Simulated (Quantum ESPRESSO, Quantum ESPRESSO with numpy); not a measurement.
# Carriers in NaMgI3 (invented, perovskite type), part 2 of 2

Aim: where do the bands of NaMgI3 (invented, perovskite type) have their extrema, how heavy are electrons and holes, and what Seebeck coefficient follows?

Quantum ESPRESSO 7.5; DFT PBE, scalar-relativistic, plane waves, GBRV ultrasoft pseudopotentials.

So far. Step 6 (Bands along a path): On this path the gap is indirect, 1.18 eV, with the valence top at R and the conduction bottom at Γ. The least direct gap is 1.72 eV. Step 7 (Curvature at the band edges): The refined gap is 1.179 eV, within a few meV of the value on the ground-state mesh. The valence top is threefold here, which spin–orbit coupling would split.

## Step 8: Transport from the interpolated bands

Boltzmann transport with one relaxation time: doping only moves the chemical potential, and τ drops out of the Seebeck and Hall coefficients.

This step: DFT PBE, scalar-relativistic, plane waves, GBRV ultrasoft pseudopotentials (Quantum ESPRESSO with numpy post-processing).

Numbers from this step:

| Item | Value |
| --- | --- |
| hole density-of-states mass at 300 K | 4.98 m_e, all valleys |
| electron density-of-states mass at 300 K | 0.234 m_e, all valleys; rough where light |
| gap used | 1.179 eV |

Rigid bands, constant relaxation time; rows that the mesh does not resolve are left out; x, y and z agree. Transport, by row, the first 40 of 47 rows:

```
T (K)  doping (cm^-3, + holes)  mu - E_VBM (eV)  S x (uV/K)  sigma/tau x (1/(Ω m s))  kappa_e/tau x (W/(m K s))  S² sigma/tau x (W/(m K² s))  R_H, B along z (cm³/C)  Lorenz number (1e-8 V²/K²)  conductivity mass (m_e)  minority/majority carriers  mean S with tau ~ 1/DOS (uV/K)
  300                 -1.00e21            2.187       -10.5                  6.11e19                    4.46e14                       6.68e9                 -0.0062                        2.43                    0.461                    5.00e-38                            -2.4
  300                 -3.00e20            1.705       -21.5                  2.27e19                    1.64e14                      1.05e10                 -0.0207                        2.41                    0.373                    2.10e-29                            -8.5
  300                 -1.00e20            1.461       -38.8                  8.74e18                    6.24e13                      1.32e10                 -0.0624                        2.38                    0.322                    8.10e-25                           -16.1
  300                 -3.00e19            1.314       -75.7                  2.99e18                    2.01e13                      1.71e10                  -0.209                        2.24                    0.283                    7.90e-22                           -39.9
  300                 -1.00e19             1.24      -133.2                  1.07e18                    6.65e12                      1.90e10                  -0.627                        2.07                    0.263                    4.20e-20                           -93.8
  300                 -3.00e18            1.189      -218.7                  3.34e17                    1.94e12                      1.60e10                   -2.09                        1.93                    0.253                    9.70e-19                          -174.2
  300                 -1.00e18            1.155      -307.2                  1.13e17                    6.37e11                      1.06e10                   -6.29                        1.88                     0.25                    1.10e-17                          -260.1
  300                 -1.00e17            1.093      -502.7                  1.13e16                    6.33e10                       2.87e9                   -62.9                        1.86                    0.249                    1.20e-15                          -454.2
  300                  1.00e17           0.2051       871.4                  2.49e15                    1.10e10                       1.89e9                      51                        1.48                     1.13                    1.20e-15                           854.6
  300                  1.00e18           0.1455         673                  2.49e16                    1.10e11                      1.13e10                     5.1                        1.48                     1.13                    1.20e-17                           656.2
  300                  3.00e18           0.1171       578.3                  7.47e16                    3.31e11                      2.50e10                     1.7                        1.48                     1.13                    1.40e-18                           561.6
  300                  1.00e19           0.0857       474.6                  2.49e17                    1.11e12                      5.61e10                    0.51                        1.48                     1.13                    1.20e-19                             458
  300                  3.00e19           0.0565       380.1                  7.46e17                    3.34e12                      1.08e11                    0.17                        1.49                     1.13                    1.30e-20                           363.9
  300                  1.00e20           0.0228       276.9                  2.47e18                    1.13e13                      1.90e11                  0.0509                        1.53                     1.14                    1.10e-21                           261.9
  300                  3.00e20          -0.0134       184.4                  7.29e18                    3.56e13                      2.48e11                   0.017                        1.63                     1.16                    8.80e-23                           171.8
  300                  1.00e21           -0.074        92.5                  2.28e19                    1.32e14                      1.95e11                 0.00506                        1.94                     1.24                    2.50e-24                            84.3
  600                 -1.00e21            2.184       -21.6                  6.08e19                    8.83e14                      2.84e10                -0.00621                        2.42                    0.463                    3.00e-19                            -4.5
  600                 -3.00e20              1.7       -42.7                  2.25e19                    3.20e14                      4.10e10                 -0.0207                        2.37                    0.376                    1.20e-14                           -18.4
  600                 -1.00e20            1.451       -76.2                  8.60e18                    1.16e14                      4.99e10                 -0.0626                        2.26                    0.327                    4.30e-12                           -37.3
  600                 -3.00e19            1.295      -137.6                  2.87e18                    3.57e13                      5.44e10                  -0.209                        2.07                    0.294                    2.90e-10                           -86.2
  600                 -1.00e19            1.205      -214.1                  1.01e18                    1.18e13                      4.61e10                   -0.63                        1.95                     0.28                     5.00e-9                            -160
  600                 -3.00e18             1.13      -310.3                  3.08e17                    3.50e12                      2.97e10                    -2.1                        1.89                    0.274                     7.20e-8                          -254.8
  600                 -1.00e18            1.069      -402.7                  1.03e17                    1.16e12                      1.68e10                   -6.31                        1.88                    0.272                     6.90e-7                          -346.6
  600                 -1.00e17           0.9482        -600                  1.04e16                    1.17e11                       3.74e9                   -63.1                        1.88                    0.272                     7.20e-5                          -543.7
  600                  1.00e17           0.4548         936                  2.29e15                    2.25e10                       2.01e9                    49.7                        1.64                     1.23                     7.20e-5                             876
  600                  1.00e18           0.3357       738.4                  2.29e16                    2.00e11                      1.25e10                    4.99                        1.46                     1.23                     7.20e-7                           723.1
  600                  3.00e18           0.2788       643.7                  6.86e16                    6.00e11                      2.84e10                    1.66                        1.46                     1.23                     8.00e-8                           628.8
  600                  1.00e19           0.2164         540                  2.29e17                    2.00e12                      6.67e10                   0.499                        1.46                     1.23                     7.20e-9                           525.2
  600                  3.00e19           0.1589       445.4                  6.86e17                    6.01e12                      1.36e11                   0.166                        1.46                     1.23                    7.80e-10                           430.7
  600                  1.00e20           0.0943         342                  2.28e18                    2.02e13                      2.66e11                  0.0498                        1.48                     1.24                    6.80e-11                           327.4
  600                  3.00e20           0.0307       248.3                  6.75e18                    6.20e13                      4.16e11                  0.0165                        1.53                     1.25                    6.60e-12                             234
  600                  1.00e21          -0.0565         149                  2.16e19                    2.20e14                      4.81e11                 0.00483                        1.69                      1.3                    3.70e-13                           134.8
  900                 -3.00e20             1.69       -63.2                  2.23e19                    4.60e14                      8.91e10                 -0.0208                         2.3                     0.38                     1.20e-9                           -29.1
  900                 -1.00e20            1.434      -109.8                  8.42e18                    1.63e14                      1.02e11                 -0.0628                        2.15                    0.335                     1.00e-7                           -60.5
  900                 -3.00e19            1.262      -184.8                  2.75e18                    4.94e13                      9.38e10                   -0.21                           2                    0.308                     3.10e-6                          -125.8
  900                 -1.00e19            1.151      -268.5                  9.48e17                    1.64e13                      6.84e10                  -0.632                        1.93                    0.297                     3.90e-5                          -207.2
  900                 -3.00e18            1.048      -367.8                  2.89e17                    5.00e12                      3.90e10                   -2.11                        1.93                    0.293                     4.90e-4                          -305.8
  900                 -1.00e18           0.9603      -459.3                  9.71e16                    1.90e12                      2.05e10                   -6.29                        2.17                    0.291                      0.0045                          -398.6
  900                 -1.00e17           0.8031      -542.5                  1.38e16                    2.05e12                       4.05e9                   -41.7                        16.5                        -                        0.26                          -569.5
  900                  1.00e17           0.6976        35.3                  6.22e15                    4.12e12                      7740000                   -45.4                        73.6                        -                        0.26                          -661.6
```

Mean of the diagonal. Seebeck coefficient against p-type doping:

```
p-type doping (cm^-3)  300 K (μV/K)  600 K (μV/K)  900 K (μV/K)
               1.0e17           871           936          35.3
               1.0e18           673           738           742
               3.0e18           578           644           679
               1.0e19           475           540           579
               3.0e19           380           445           484
               1.0e20           277           342           381
               3.0e20           184           248           287
               1.0e21          92.5           149           186
```

The density of states has structure finer than the step of the table below, so its rows give means over 0.1 eV, whole bins alone (the curve runs from -1.5 to 2.66 eV). Peaks (eV: height): -1.24: 10.1, -0.74: 9.49, -0.56: 11.3.

The density of states by energy, zero at the valence-band maximum; means over each step:

```
energy (eV)  density of states (states/eV/cell)
       -1.4                                4.69
       -1.3                                6.74
       -1.2                                8.48
       -1.1                                6.38
       -1.0                                5.32
       -0.9                                5.81
       -0.8                                8.28
       -0.7                                8.36
       -0.6                                9.99
       -0.5                                8.52
       -0.4                                5.14
       -0.3                                4.08
       -0.2                                3.47
       -0.1                                3.12
        0.0                                1.15
        0.1                                   0
        0.2                                   0
        0.3                                   0
        0.4                                   0
        0.5                                   0
        0.6                                   0
        0.7                                   0
        0.8                                   0
        0.9                                   0
        1.0                                   0
        1.1                                   0
        1.2                              0.0197
        1.3                              0.0621
        1.4                              0.0981
        1.5                               0.134
        1.6                               0.166
        1.7                               0.198
        1.8                               0.236
        1.9                               0.267
        2.0                               0.302
        2.1                               0.341
        2.2                               0.379
        2.3                               0.428
        2.4                               0.475
        2.5                               0.588
        2.6                               0.709
```

The hot, lightly doped rows show conduction by both carriers. Its onset is set by the gap, which a semilocal level does not get right.

Settings: bands on 10×10×10 points, 416 star functions (5 a point), sums on 70×70×70; no shift of the gap.

The thermal density-of-states mass of electrons, 0.23 mₑ, agrees with 0.23 mₑ from the curvature and the valley count.

## Step 9: Outcome

| Quantity | Value |
| --- | --- |
| gap | 1.179 eV, indirect |
| valence-band maximum | R |
| conduction-band minimum | Γ |
| electron masses (mₑ) | 0.234, 0.234, 0.234 |
| hole masses along [100], from the top branch down (mₑ) | 32.1, 0.553, 0.553 |
| hole masses along [111], from the top branch down (mₑ) | 1.32, 0.692, 0.692 |
| Seebeck coefficient at 300 K, n-type 1e19 cm⁻³ (x, y, z) | -133, -133, -133 µV/K |
| Seebeck coefficient at 300 K, p-type 1e19 cm⁻³ (x, y, z) | 475, 475, 475 µV/K |

NaMgI3 (invented, perovskite type) has an indirect gap of 1.18 eV at this level, from R to Γ, with conductivity masses of 0.23 mₑ (from the curvature) for electrons and 1.1 mₑ (thermal average) for holes. The conduction valley is nearly isotropic. The valence top is 3-fold degenerate, so holes have several branches whose masses depend on direction. Spin–orbit coupling, left out here, would split a branch off, which lowers the hole density of states and the p-type Seebeck coefficient. At 1e20 cm⁻³ and 300 K the power factor over τ is larger for holes, by a factor of 14; equal relaxation times are assumed, which favours heavy bands. At low doping and high temperature, carriers excited across this gap cut the Seebeck coefficient and raise the Lorenz number. Between 1e17 and 1e18 cm⁻³ the Seebeck coefficient of holes falls by 198 µV/K, the (k/e) ln 10 = 198 µV/K a decade of a non-degenerate gas. At 300 K and 1e18 cm⁻³ the holes give a Lorenz number of 1.48e-8 V²/K², against 1.86e-8 for one parabolic band: bands that are flat along one direction or narrow against kT pull it down (1.49e-8 in two dimensions). Semilocal functionals usually give gaps that are too small, and light masses that are too light along with them. Spin–orbit coupling is left out, which can shift and split bands of the heavier elements. The structure was built on a prototype and is not known to exist; its stability against other structures was not tested. A zone-centre mode is imaginary: this structure is unstable and would distort.

Wall times in the study that this comes from, which may hold more runs than are used here (Quantum ESPRESSO's pw.x, PBE, NaMgI3, 5 atoms, cutoff 45 Ry), all on 4 MPI ranks of Intel Xeon Platinum 8488C (Sapphire Rapids), shared host:

| run | k-mesh | dense mesh | runs | wall time |
| --- | --- | --- | --- | --- |
| SCF | 4×4×4 | – | 2 | 16 to 28 s each |
| cell relaxation | 4×4×4 | – | 1 | 2.1 min |
| states at fixed density | 10×10×10 | 10×10×10 | 1 | 44 s |
| bands at fixed density | – | – | 2 | 38 s to 2 min each |

Each time is that of one step. Some steps read the files of earlier runs, which need not all be listed here.

[Launcher and loader lines and one remark on files are left out of these logs.]

[Logs are printed without paths, hosts, clocks, repeated set-up lines and the standing remarks that a program may print on its own settings, such as how far it seeks lower states.]

[Hosts, paths, dates, database ids (printed as entryN), source tags and the programs' standing remarks are cut or masked in the printed files.]
